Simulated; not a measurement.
Some values are withheld and marked by numbers in brackets.

### Lattice dynamics of SrHfO3 (model cell, started as cubic perovskite with Hf in the octahedra)

The structure is cubic, space group Pm-3m (No. 221). Conventional cell: a = 4.106 Å, b = 4.106 Å, c = 4.106 Å, α = 90.00°, β = 90.00°, γ = 90.00°. Sr has 12 O at 2.90 Å nearest. Hf has 6 O at 2.05 Å nearest. Nearest to O lie 2 Hf at 2.05 Å and 4 Sr at 2.90 Å. Farther neighbours and most contacts between anions are not listed.

* method: DFT PBEsol, scalar-relativistic, plane waves, PAW; PAW set soft_1
* program: unnamed code
* settings of one run: cutoff 420 eV, 8×8×8 k-mesh, 4×4×4 q-mesh, fixed occupations, PAW set soft 1
* cost: 4 runs, 20 min in all on 4 threads of Arm Neoverse V1, shared host (the runs of this entry)
* notes: The structure was built from a prototype and need not be the compound’s stable phase. The program’s warnings: vibrations at or below zero. Spin-orbit coupling is left out, which can matter for the heavy elements here. The PAW files were made for PBE and serve the other functionals too. The starting cell was built on a prototype and not taken from a measurement, so the phase need not exist. These are harmonic frequencies at zero temperature: anharmonic shifts, linewidths and thermal expansion are left out.
* space group after relaxation (within 0.01 Å): Pm-3m
* volume per atom: 13.8 Å³
* gap on the k-mesh: 3.72 eV
* highest optical mode at the zone centre (no LO-TO term): [2]
* top of the zone-centre spectrum with the field: [1]
* lowest optical zone-centre mode: -58.8 cm⁻¹
* mean high-frequency dielectric constant: 4.47
* largest Born charge (third of the trace): 5.77 e
* lowest mode on the q mesh (acoustic modes at Γ apart): -176 cm⁻¹
* highest frequency on the path or at a solved wavevector: 866 cm⁻¹
* imaginary modes on the 4×4×4 q mesh: yes

Q: Give the missing entries.

[1] top of the zone-centre spectrum with the field (SrHfO3 (model cell, started as cubic perovskite with Hf in the octahedra)): 752 cm⁻¹. With the macroscopic field of the longitudinal modes the top of the zone-centre spectrum lies at 752 cm⁻¹, against 588 cm⁻¹ without it.
[2] highest optical mode at the zone centre (no LO-TO term) (SrHfO3 (model cell, started as cubic perovskite with Hf in the octahedra)): 588 cm⁻¹. Without the field, the optical modes at Γ span -59 to 588 cm⁻¹ (negative means imaginary).

[Hosts, paths, dates, database ids (printed as entryN), source tags and the programs' standing remarks are cut or masked in the printed files.]
